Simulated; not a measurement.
Records of electronic-structure calculations.

```json
{"subject": "CrCl3 bilayer (AB) in a perpendicular field", "lattice_ang": [[6.0227, 0.0, 0.0], [-3.0113, 5.2158, 0.0], [0.0, 0.0, 26.5202]], "atoms": [["Cl", 0.6466, 0.9998, 0.3394], ["Cl", 0.0002, 0.6468, 0.3394], ["Cl", 0.3532, 0.3534, 0.3394], ["Cr", 0.3333, 0.6667, 0.3904], ["Cr", 0.6667, 0.3333, 0.3903], ["Cl", 0.3524, 0.0004, 0.441], ["Cl", 0.9996, 0.352, 0.441], ["Cl", 0.648, 0.6476, 0.441], ["Cl", 0.3143, 0.333, 0.559], ["Cl", 0.667, 0.9813, 0.559], ["Cl", 0.0187, 0.6857, 0.559], ["Cr", 1.0, 0.0, 0.6097], ["Cr", 0.3333, 0.6667, 0.6096], ["Cl", 0.0201, 0.3335, 0.6606], ["Cl", 0.6665, 0.6866, 0.6606], ["Cl", 0.3134, 0.9799, 0.6606]], "method": "plane-wave DFT, PBE+U-D4, built-in PAW (and 3 further levels or steps)", "program": "unnamed code", "settings_of_one_run": "cutoff 420 eV, 12×12×1 k-mesh, Fermi-Dirac occupations, smearing width 0.05 eV, collinear spin, 2 layers, stack CrCl3 bilayer (AB), PAW set soft 2, Hubbard terms Cr d U_eff 4 eV, starting moments on Cl and Cr, summing to 0 μB", "cost": "11 runs, 87 min in all on 4 threads of Arm Neoverse V1, shared host (the runs of this entry)", "notes": "The run is spin-polarised, with a total moment of 0.00 μB a cell (absolute 14.49). The program’s warnings: xc potential rough in thin density. Semilocal functionals give gaps that are too small, and excitons are not included.", "results": {"gap_without_field": "2.45 eV", "ionisation_energy_upper_face": "7.68 eV", "electron_affinity_upper_face": "5.24 eV", "equivalent_conductor_thickness_atoms_held": "8.12 Å", "equivalent_conductor_thickness_atoms_relaxed": "8.37 Å"}}
```

[Logs are printed without paths, hosts, clocks, repeated set-up lines and the standing remarks that a program may print on its own settings, such as how far it seeks lower states.]

[Hosts, paths, dates, database ids (printed as entryN), source tags and the programs' standing remarks are cut or masked in the printed files.]

[Maps of the electrostatic potential energy from the program leave out the sawtooth potential of an applied field or a dipole correction, so their vacuum need not be flat; planar profiles and work functions include it.]
